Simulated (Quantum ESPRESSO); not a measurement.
# Energy and gap at +3 % biaxial strain: 1T-HfSSe, 1 layer

Method. Quantum ESPRESSO 7.5 driven by ASE, PBE, GBRV ultrasoft, ESM (bc1); atomic heights clamped; cell area 11.926 Å² at zero strain.

| strain (%) | energy (meV a cell) | gap on the mesh (eV) |
| --- | --- | --- |
| −3 | 90.97 | 0.582 |
| −1.5 | 21.57 | 0.730 |
| 0 | 0.00 | 0.862 |
| +1.5 | 21.65 | 0.978 |

**Question.** What are energy and gap at +3 %, and how stiff is the sheet?

By hand: About zero, E'' = (21.57 + 21.65 − 2 × 0.00)/1.5² = 19.21 meV per %² and E' = (21.65 − 21.57)/3 = 0.03 meV per %. With E = A K ε², where K = (C11 + C22)/2 + C12 (C11 + C12 for a hexagonal sheet), K = 19.21 × 10/(2 × 11.926) × 16.02 = 129 N/m. The parabola gives E(+3 %) = 0.00 + 3 × (0.03) + 4.5 × 19.21 = 86.5 meV. Continuing the last slope, the gap is 2 × 0.978 − 0.862 = 1.094 eV.

**Check.** E = 82.6 meV and the gap 1.080 eV. The parabola misses by +3.9 meV, too high, since bonds soften under tension. The gap's line misses by +0.014 eV.

**Limits.** Clamped heights stiffen sheets with several planes. Semilocal gap, no spin-orbit coupling.

Measured cost: 6.5 min on 2 MPI ranks of Arm Neoverse V2, shared host (Quantum ESPRESSO, whole script of 5 runs, PBE, HfSeS, k-mesh 12×12×1, cutoff 40 Ry).
